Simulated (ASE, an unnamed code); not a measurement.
# A ladder of settings on random hcp alloy of Hf and Zr (288 atoms)

One fixed geometry of random hcp alloy of Hf and Zr (288 atoms) is solved on a ladder of settings. A setting counts as converged where the r.m.s. difference of forces stays under 1 % of the r.m.s. force.

Program: the unnamed code. Level of theory: Kohn-Sham DFT, PBE, PAW (set soft_2), plane waves. Results are calculated unless marked as measured.

## Step 1: The starting structure

The cell holds 288 atoms: 252 Hf and 36 Zr. Cell: a = 19.198 Å, b = 19.198 Å, c = 20.252 Å, α = 90.0°, β = 90.0°, γ = 120.0°. It derives from Hf (hcp) and Zr, repeated 6×6×4. Hcp Hf, 6 x 6 x 4 conventional cells, 36 of 288 Hf sites given to Zr at random (x = 0.125), lattice by Vegard's rule (a = 3.2 Å, c = 5.063 Å); not relaxed, displaced by a Gaussian of 0.02 Å.

What the set-up can't give: The host structure and its lattice constant were typed by rule, without a check against the phase diagram. Only the Γ point is sampled, in a cell whose shortest periodic width is 17 Å. The levels lack spin–orbit coupling, which is large for the heavy elements here.

## Step 2: Plane-wave single point

This run is the reference for what follows, at a cutoff of 420 eV.

input.yaml

```yaml
crystal:
  lattice:
    - [19.1976, 0.0, 0.0]
    - [-9.5988, 16.62561, 0.0]
    - [0.0, 0.0, 20.252]
  atoms:
    - { symbol: Hf, position: [0.00054, 0.00199, 0.99926] }
    - { symbol: Hf, position: [0.05582, 0.11218, 0.12352] }
    - { symbol: Hf, position: [0.00041, 0.0015, 0.25047] }
    - { symbol: Hf, position: [0.05674, 0.11157, 0.37429] }
    - { symbol: Hf, position: [0.00056, 0.00064, 0.49841] }
    - { symbol: Hf, position: [0.0561, 0.1121, 0.62486] }
    - { symbol: Hf, position: [0.99997, 0.99969, 0.74797] }
    - { symbol: Hf, position: [0.05853, 0.11275, 0.87316] }
    - { symbol: Hf, position: [0.99808, 0.16774, 0.00115] }
    - { symbol: Hf, position: [0.05567, 0.27855, 0.12569] }
    - { symbol: Hf, position: [0.00106, 0.16726, 0.24912] }
    - { symbol: Hf, position: [0.05449, 0.27607, 0.37397] }
    - { symbol: Hf, position: [0.99765, 0.16485, 0.49977] }
    - { symbol: Hf, position: [0.0565, 0.27949, 0.62284] }
    - { symbol: Hf, position: [0.00047, 0.16767, 0.74965] }
    - { symbol: Zr, position: [0.05629, 0.27925, 0.87466] }
    - { symbol: Hf, position: [0.99883, 0.33331, 0.00118] }
    - { symbol: Hf, position: [0.05551, 0.44497, 0.12379] }
    - { symbol: Zr, position: [0.99881, 0.33473, 0.25022] }
    - { symbol: Hf, position: [0.05717, 0.44534, 0.37847] }
    - { symbol: Hf, position: [0.00091, 0.33381, 0.50117] }
    - { symbol: Hf, position: [0.05575, 0.44341, 0.62622] }
    - { symbol: Hf, position: [0.00108, 0.33513, 0.75025] }
    - { symbol: Hf, position: [0.05395, 0.44463, 0.87412] }
    - { symbol: Hf, position: [0.00035, 0.50043, 0.99876] }
    - { symbol: Hf, position: [0.05558, 0.60997, 0.12552] }
    - { symbol: Hf, position: [0.99999, 0.50089, 0.24846] }
    - { symbol: Hf, position: [0.0541, 0.60926, 0.37484] }
    - { symbol: Hf, position: [0.99787, 0.49991, 0.49809] }
    - { symbol: Hf, position: [0.05399, 0.60963, 0.62642] }
    - { symbol: Hf, position: [0.99944, 0.50104, 0.74882] }
    - { symbol: Hf, position: [0.05382, 0.60864, 0.87391] }
    [... 250 atom lines left out ...]
    - { symbol: Zr, position: [0.83486, 0.83465, 0.24958] }
    - { symbol: Hf, position: [0.88989, 0.94521, 0.37336] }
    - { symbol: Hf, position: [0.83195, 0.83372, 0.50055] }
    - { symbol: Hf, position: [0.8891, 0.94458, 0.62611] }
    - { symbol: Hf, position: [0.83354, 0.83582, 0.7489] }
    - { symbol: Hf, position: [0.89051, 0.94575, 0.87572] }
kpoints:
  mp_grid: { grid: [1, 1, 1] }
hamiltonian:
  xc: pbe
scf:
  occupations: { method: methfessel_paxton, width: 0.15 }
output:
  forces: true
  stress: true
  populations: intrinsic
  dos:
    method: { smearing: { sigma: 0.1 } }
    de: 0.1
    projected: { site_lists: { Hf: [Hf], Zr: [Zr] } }
  eigenvalues: true
  write_density: true
  write_potential: true
  volumetric_format: npy
  elf: true
```

Command:

```sh
$ dft run input.yaml --threads 32 --pin off --max-ram 143360MiB --backend cuda --events-out ev --progress --plain --runs-dir out
```

Numbers of over 12 decimals in the logs are rounded to 6 here.

Output:

```text
Engine: dft, aarch64-unknown-linux-gnu
Pseudopotentials: kind: paw
Pseudopotential: Hf, paw, valence charge 26, recommended cutoff 420 eV (normal), Hf.paw
Pseudopotential: Zr, paw, valence charge 12, recommended cutoff 420 eV (normal), Zr.paw
[... 5 lines on functional and potentials left out ...]
device memory: the entry about to start is reckoned to put 49.4 GiB on a device that reports 182.5 GiB free
GPU FFT provider: cuFFT
GPU libraries: cuBLAS 13.8.1, cuFFT 12.4.0, cuSOLVER 12.3.2
GPU matrix products: emulated (plane waves: as basis.precision tells), large ones in fixed point in workspaces of 1.00 GiB
Crystal: 288 atoms, lattice volume = 6463.868 Å³
Basis set: ecut = 420 eV, 126325 PW (Γ), exchange–correlation on 270×270×288 points (8 copies of the dense FFT grid, shifted against one another)
Bands: 4191, of which v1, the nominal top of the filled ones, is band 3492 counted from 1 (3491 counted from 0)
Symmetry: 1 space group operations
Space group: P1 (ITA 1), of the structure as read, at distance tolerance 1.9e-4 Å
k-points: 1
[... 5 lines on functional and potentials left out ...]
Initial density: superposition of atomic densities (neutral atoms: chi_scale 0, normalization atom), corrected by the library's trained network
Initial wavefunctions: pseudopotential atomic-orbital guess
GPU buffer pool allocated for 2624400 grid points (all kernels)
GPU transforms: local potential and band sums: pruned to the plane-wave sphere, on 135×135×135
Functional: x = pbe(κ = 0.804, μ = 0.219515), c = pbe(β = 0.066725)
SCF iter   1: F=—  HF=-4112395.816148 eV  |F-HF|=—  |Δ(HF+E_count)|=         —  Δρ=3.56e-3  dr2=5.04e0  ethr=1.77e-3  ⟨swp⟩=5.0  Hψ=11959  notcnv=0
preconditioner: auto → Kerker (q_TF=auto, 2.764 Å⁻¹)  [metal: Δε(μ)=0.004 eV  Ē_g=16.971 eV  σ=0.150 eV  W_gap=0.02  n_scr=2290 (ndim 8)  ℏωp=37.0 eV  f_vac=0.000  D(μ)=479.25/eV (n_scr^D=5386)]
SCF iter   2: F=—  HF=-4112395.784149 eV  |F-HF|=—  |Δ(HF+E_count)|=   3.20e-2  S|Δr|=    0.00e0  Δρ=2.07e-3  dr2=6.94e-1  ethr=7.21e-5  ⟨swp⟩=1.0  Hψ=4820  notcnv=0
SCF iter   3: F=—  HF=-4112395.830305 eV  |F-HF|=—  |Δ(HF+E_count)|=   4.62e-2  S|Δr|=    0.00e0  Δρ=6.75e-4  dr2=9.56e-2  ethr=9.94e-6  ⟨swp⟩=2.0  Hψ=6068  notcnv=0
SCF iter   4: F=—  HF=-4112395.858529 eV  |F-HF|=—  |Δ(HF+E_count)|=   2.82e-2  S|Δr|=    0.00e0  Δρ=3.42e-4  dr2=2.17e-2  ethr=1.37e-6  ⟨swp⟩=2.0  Hψ=7254  notcnv=0
SCF iter   5: F=—  HF=-4112395.792253 eV  |F-HF|=—  |Δ(HF+E_count)|=   6.63e-2  S|Δr|=    0.00e0  Δρ=1.15e-4  dr2=1.06e-3  ethr=3.10e-7  ⟨swp⟩=2.0  Hψ=7239  notcnv=0
SCF iter   6: F=—  HF=-4112395.833588 eV  |F-HF|=—  |Δ(HF+E_count)|=   4.13e-2  S|Δr|=    0.00e0  Δρ=3.30e-5  dr2=9.20e-5  ethr=1.52e-8  ⟨swp⟩=2.0  Hψ=7254  notcnv=0
SCF iter   7: F=—  HF=-4112395.835305 eV  |F-HF|=—  |Δ(HF+E_count)|=   1.72e-3  S|Δr|=    0.00e0  Δρ=1.87e-5  dr2=5.36e-5  ethr=1.32e-9  ⟨swp⟩=3.0  Hψ=7743  notcnv=0
SCF iter   8: F=—  HF=-4112395.835281 eV  |F-HF|=—  |Δ(HF+E_count)|=   2.42e-5  S|Δr|=    0.00e0  Δρ=7.22e-6  dr2=5.24e-6  ethr=7.68e-10  ⟨swp⟩=3.0  Hψ=7242  notcnv=0
SCF iter   9: F=—  HF=-4112395.835281 eV  |F-HF|=—  |Δ(HF+E_count)|=   1.83e-7  S|Δr|=    0.00e0  Δρ=2.28e-6  dr2=6.07e-7  ethr=7.50e-11  ⟨swp⟩=3.0  Hψ=7476  notcnv=0
SCF iter  10: F=—  HF=-4112395.835281 eV  |F-HF|=—  |Δ(HF+E_count)|=   1.91e-7  S|Δr|=    0.00e0  Δρ=8.61e-7  dr2=1.16e-7  ethr=1.43e-12  ⟨swp⟩=21.0  Hψ=50845  notcnv=0
SCF iter  11: F=-4112395.835281 eV  HF=-4112395.835281 eV  |F-HF|=1.20e-7  |Δ(HF+E_count)|=   5.40e-8  S|Δr|=    0.00e0  Δρ=7.18e-7  dr2=9.21e-8  ethr=1.43e-12  ⟨swp⟩=11.0  Hψ=41270  notcnv=0
SCF 1 converged in 11 iterations: F = -4112395.835281 eV  dr2 = 9.21e-8
  greatest PAW one-centre occupation: 0.998 electrons in one spin orbital (limit 2), on the Hf atom at site 128 (counted from 0), in its partial waves of l = 0
SCF converged after 11 iterations
Stability not checked: this state was not tested for a lower state beside it, because cold or Methfessel-Paxton smearing, or corrected tetrahedra, fill the levels in a way that the test cannot read (fill_not_monotonic; see scf.lower_state_search)
Free energy (F): -4112395.835281 eV
Harris-Foulkes:  -4112395.835281 eV  (|F-HF|=1.20e-7)
Internal energy: -4112394.908757 eV  (E = F + TS)
E sigma→0 (E₀):  -4112395.603650 eV
Entropy (-TS):   -0.926524 eV (-3.217 meV/atom)
Fermi energy:    19.239799 eV
Step filling:    the computed levels leave a gap of 0.0009 eV = 0.0 smearing widths at the electron count; against every level under it full and every level over it empty, smearing changes F+E_penalty+E_count by -674.498 meV and its σ→0 estimate by -442.868 meV
--- Per-component energies (eV) ---
  E_band       = 3114.577218
  E_kinetic    = 118917.999108
  E_local      = -1386745.887620  (includes V_loc(G=0)·N_el)
  E_nonlocal   = -310677.996387
  E_hartree    = 650095.120869
  E_xc         = -81465.598810
  E_vxc        = -73976.312331  (∫ρ·V_xc dr)
  E_paw        = -1852162.005061  (= ΣΔE_a)
  E_vpaw       = 355406.470483  (= ΣTr[D̂ρ^β])
  E_aug_tail   = 0.000574  (compensation charges beyond the density's cutoff)
  E_ewald      = -1250356.541429
  E_smearing   = -0.926524  (= −TS)
  E_closure    = 0.000000  (closes the sum)
  Σ components = -4112395.835281   (vs F -4112395.835281, Δ=0.00e0)
--- Forces (eV/Å), atoms counted from 1 ---
[... 288 lines of forces left out ...]
  max |Σ_I F_I| component: 2.85e-6 eV/Å
--- Stress (GPa, compression-positive) ---
        0.836981       0.024592      -0.005963
        0.024592       0.859199      -0.001657
       -0.005963      -0.001657       1.666402
  P = ⅓ Tr σ = 1.1209 GPa (11.209 kbar)
--- Band table (eV) ---
[... left out ...]
--- intrinsic populations: 288 sites ---
  site symbol       q [e]
[... 288 lines, one an atom, left out ...]
  spilling = -0.000000 (of n_electrons = 6984.000000)
```

The job ended after 20 s (1 × NVIDIA GB200 with 32 threads of Arm Neoverse V2, shared host; peak memory 6.5 GiB; 64 s of CPU time).

That memory is the host's; the program planned up to 49.4 GiB on the GPU. Forces of this run were stored rounded, and per-atom blocks of the log weren't kept.

Read from the output:

| Property | Result |
| --- | --- |
| free energy | -4112395.8353 eV |
| free energy per atom | -14279.1522 eV/atom |
| SCF cycles | 11 |
| pressure | 1.121 GPa |
| r.m.s. force component | 0.1658 eV/Å |
| longest force | 0.6374 eV/Å |
| Fermi energy | 19.24 eV |
| levels partly filled by over 2 per cent | 53 |

The r.m.s. force component of 0.17 eV/Å and the pressure of 1.1 GPa set the scale for the differences below.

## Step 3: Accuracy high

The program's preset is set to high. The cutoff stays at 420 eV, so this doesn't test the plane-wave basis.

input.yaml, the sections that differ from step 2:

```yaml
output:
  forces: true
  stress: true
  populations: true
  dos:
    method: { smearing: { sigma: 0.08 } }
    de: 0.1
    projected: { site_lists: { Hf: [Hf], Zr: [Zr] } }
  eigenvalues: true
accuracy: high
# crystal, kpoints, hamiltonian, scf: as in step 2
```

Output:

```text
[...]
GPU FFT provider: cuFFT
GPU libraries: cuBLAS 13.8.1, cuFFT 12.4.0, cuSOLVER 12.3.2
[...]
Crystal: 288 atoms, lattice volume = 6463.868 Å³
Basis set: ecut = 420 eV, 126325 PW (Γ), exchange–correlation on 300×300×320 points (8 copies of the dense FFT grid, shifted against one another)
Bands: 4191, of which v1, the nominal top of the filled ones, is band 3492 counted from 1 (3491 counted from 0)
Symmetry: 1 space group operations
[...]
k-points: 1
[...]
GPU buffer pool allocated for 3600000 grid points (all kernels)
[...]
SCF iter   1: F=—  HF=-4112395.818177 eV  |F-HF|=—  |Δ(HF+E_count)|=         —  Δρ=3.56e-3  dr2=5.04e0  ethr=1.77e-3
[...]
SCF iter  12: F=—  HF=-4112395.835281 eV  |F-HF|=—  |Δ(HF+E_count)|=   1.44e-8  S|Δr|=    0.00e0  Δρ=2.72e-7  dr2=1.34e-8  ethr=1.33e-12
SCF iter  13: F=-4112395.835281 eV  HF=-4112395.835281 eV  |F-HF|=0.00e0  |Δ(HF+E_count)|=   4.19e-9  S|Δr|=    0.00e0  Δρ=7.45e-8  dr2=1.60e-9  ethr=1.00e-12
SCF 1 converged in 13 iterations: F = -4112395.835281 eV  dr2 = 1.60e-9
[...]
SCF converged after 13 iterations
[...]
Free energy (F): -4112395.835281 eV
[...]
Internal energy: -4112394.908756 eV  (E = F + TS)
E sigma→0 (E₀):  -4112395.603649 eV
Entropy (-TS):   -0.926525 eV (-3.217 meV/atom)
Fermi energy:    19.239798 eV
[...]
Σ components = -4112395.835281   (vs F -4112395.835281, Δ=0.00e0)
--- Forces (eV/Å), atoms counted from 1 ---
[... 288 lines of forces left out ...]
  max |Σ_I F_I| component: 6.97e-7 eV/Å
--- Stress (GPa, compression-positive) ---
        0.836985       0.024592      -0.005963
        0.024592       0.859203      -0.001657
       -0.005963      -0.001657       1.666407
  P = ⅓ Tr σ = 1.1209 GPa (11.209 kbar)
--- Band table (eV) ---
[... left out ...]
--- Löwdin populations: 288 sites ---
  site symbol       q [e]
[... 288 lines, one an atom, left out ...]
  spilling = 0.003261 (of n_electrons = 6984.000000)
```

Wall time 18 s (1 × NVIDIA GB200 with 32 threads); peak memory 6.7 GiB; 52 s of CPU time.

That memory is the host's; the program planned up to 49.6 GiB on the GPU.

Forces differ from the reference by 0.004 meV/Å r.m.s., 0.0023 % of their size, well within a tolerance of 1 %.

## Step 4: Support functions medium

With localised support functions most steps grow linearly with size, though the diagonalisation grows faster unless the density matrix is cut; this run measures error and cost at this size.

This step: Kohn-Sham DFT, PBE, PAW (set soft_2), localised support functions (medium) (unnamed code).

input.yaml, the sections that differ from step 3:

```yaml
scf:
  occupations: { method: methfessel_paxton, width: 0.15 }
  eigensolver: { kind: { support_functions: { accuracy: medium } } }
  max_iter: 150
output:
  forces: true
  stress: true
  populations: true
  dos:
    method: { smearing: { sigma: 0.1 } }
    de: 0.1
    projected: { site_lists: { Hf: [Hf], Zr: [Zr] } }
  eigenvalues: true
# crystal, kpoints, hamiltonian: as in step 3
# accuracy: removed
```

Output:

```text
Warning: scf.eigensolver.kind.support_functions: disabling space-group detection — the functions' gradient is summed over unrotated k-points, so no spatial operation reduces the k-mesh or symmetrises the density; time reversal is kept, so that k and −k are solved as one point where they differ and the mesh holds both, and exact exchange and, on two spinor components, a DFT+U term hold to it where the run has them: [...]
settings of this run that can trade accuracy for cost: scf.eigensolver.kind.support_functions [...]
Engine: dft, aarch64-unknown-linux-gnu
Pseudopotentials: kind: paw
Pseudopotential: Hf, paw, valence charge 26, recommended cutoff 420 eV (normal), Hf.paw
Pseudopotential: Zr, paw, valence charge 12, recommended cutoff 420 eV (normal), Zr.paw
Functional definition: PBE
  parameter kappa = 0.804
  parameter beta = 0.066725
  exchange = pbe_x(kappa = kappa, mu = beta*pi^2/3)
  correlation = pbe_c(beta = beta)
device memory: the entry about to start is reckoned to put 20.8 GiB on a device that reports 182.5 GiB free
GPU FFT provider: cuFFT
GPU libraries: cuBLAS 13.8.1, cuFFT 12.4.0, cuSOLVER 12.3.2
GPU matrix products: emulated (plane waves: as basis.precision tells), large ones in fixed point in workspaces of 1.00 GiB
Crystal: 288 atoms, lattice volume = 6463.868 Å³
Basis set: ecut = 420 eV, 126325 PW (Γ), exchange–correlation on 270×270×288 points (8 copies of the dense FFT grid, shifted against one another)
Bands: 4191, of which v1, the nominal top of the filled ones, is band 3492 counted from 1 (3491 counted from 0)
Symmetry: 1 space group operations
k-points: 1
Non-local potential: Hf, projectors of the file, l = 0: 3, l = 1: 2, l = 2: 2, l = 3: 3
Non-local potential: Zr, projectors of the file, l = 0: 3, l = 1: 2, l = 2: 2, l = 3: 2
PAW form: soft (Blöchl's): semilocal exchange-correlation on the pseudo side does not see the compensation charge
PAW one-centre angular grid: Hf, 590 points (default); XC on 64 Gauss nodes
PAW one-centre angular grid: Zr, 590 points (default); XC on 64 Gauss nodes
Initial density: superposition of atomic densities (chi_scale 0.1, normalization cell, long waves kept (reshape's long-wave potential 0.07 eV rms))
Initial wavefunctions: pseudopotential atomic-orbital guess
GPU buffer pool allocated for 2624400 grid points (all kernels)
Functional: x = pbe(κ = 0.804, μ = 0.219515), c = pbe(β = 0.066725)
SCF iter   1: F=—  HF=-4112303.565339 eV  |F-HF|=—  |Δ(HF+E_count)|=         —  Δρ=2.53e-2  dr2=1.02e2  ethr=1.00e-1
preconditioner: auto → Kerker (q_TF=auto, 2.764 Å⁻¹)  [metal: Δε(μ)=0.025 eV  Ē_g=16.641 eV  σ=0.150 eV  W_gap=0.14  n_scr=2290 (ndim 8)  ℏωp=37.0 eV  f_vac=0.000  D(μ)=335.45/eV (n_scr^D=3138)]
[...]
SCF iter  19: F=—  HF=-4112395.932681 eV  |F-HF|=—  |Δ(HF+E_count)|=   7.79e-3  S|Δr|=    0.00e0  Δρ=6.00e-6  dr2=1.46e-6  ethr=2.62e-11
SCF iter  20: F=-4112395.939617 eV  HF=-4112395.939619 eV  |F-HF|=2.69e-6  |Δ(HF+E_count)|=   6.94e-3  S|Δr|=    0.00e0  Δρ=5.08e-6  dr2=1.16e-6  ethr=2.08e-11
SCF 1 converged in 20 iterations: F = -4112396.122445 eV  dr2 = 1.16e-6
[...]
output.dos: on the support functions the solved levels are converged up to 1.715 eV from the Fermi level, so that the curves end at 1.113 eV, below the run's highest bands: a larger scf.n_extra_bands or scf.max_iter (beside forces or a stress its default or more) can extend them
WARN: output.eigenvalues: not made: the band table holds the support functions' own levels, none solved on their whole grid: the solve, or its test for a missing level, did not converge within its steps, or a block of it had no solution. The run goes on to what it still can, and will not end as completed
SCF converged after 20 iterations
Stability not checked: this state was not tested for a lower state beside it, because cold or Methfessel-Paxton smearing, or corrected tetrahedra, fill the levels in a way that the test cannot read (fill_not_monotonic; see scf.lower_state_search)
Free energy (F): -4112396.122445 eV
Harris-Foulkes:  -4112396.122448 eV  (|F-HF|=2.69e-6)
Internal energy: -4112395.193272 eV  (E = F + TS)
E sigma→0 (E₀):  -4112395.890152 eV
Entropy (-TS):   -0.929174 eV (-3.226 meV/atom)
Fermi energy:    19.239660 eV
Step filling:    the computed levels leave a gap of 0.0011 eV = 0.0 smearing widths at the electron count; against every level under it full and every level over it empty, smearing changes F+E_penalty+E_count by -673.749 meV and its σ→0 estimate by -441.456 meV
--- Per-component energies (eV) ---
  E_band       = 3080.908785
  E_kinetic    = 118906.511073
  E_local      = -1386772.324026  (includes V_loc(G=0)·N_el)
  E_nonlocal   = -310613.694998
  E_softening  = -0.031093  (part of E_nonlocal)
  E_grid_corr  = -0.054791  (part of E_nonlocal)
  E_hartree    = 650118.737774
  E_xc         = -81463.355312
  E_vxc        = -73973.655981  (∫ρ·V_xc dr)
  E_paw        = -1852214.344098  (= ΣΔE_a)
  E_vpaw       = 355295.172841  (= ΣTr[D̂ρ^β])
  E_aug_tail   = 0.000574  (compensation charges beyond the density's cutoff)
  E_ewald      = -1250356.541429
  E_smearing   = -0.929174  (= −TS)
  E_closure    = 0.000000  (closes the sum)
  E_support_correction = -0.182829  (second-order, or where that is not computed along the SCF)
  E_support_correction_error = 1.8e-2  (of E_support_correction; not in F)
  Σ components = -4112396.122445   (vs F -4112396.122445, Δ=0.00e0)
--- Forces (eV/Å), atoms counted from 1 ---
[... 288 lines of forces left out ...]
  max |Σ_I F_I| component: 8.93e-2 eV/Å
--- Stress (GPa, compression-positive) ---
        0.824229       0.028040      -0.005968
        0.028040       0.850969      -0.001777
       -0.005968      -0.001777       1.656984
  P = ⅓ Tr σ = 1.1107 GPa (11.107 kbar)
--- Band table (eV) ---
[... left out ...]
--- Löwdin populations: 288 sites ---
  site symbol       q [e]
[... 288 lines, one an atom, left out ...]
  spilling = 0.003263 (of n_electrons = 6984.000000)
```

Wall time 57 s (1 × NVIDIA GB200 with 32 threads); peak memory 6.1 GiB.

That memory is the host's; the program planned up to 20.8 GiB on the GPU.

The SCF converged, but the analysis asked by output.eigenvalues could not be made, so the program didn't end the run as completed and its numbers are left aside.

(Continued in part 2 of 2.)

[Logs are printed without paths, hosts, clocks, repeated set-up lines and the standing remarks that a program may print on its own settings, such as how far it seeks lower states.]

[Hosts, paths, dates, database ids (printed as entryN), source tags and the programs' standing remarks are cut or masked in the printed files.]
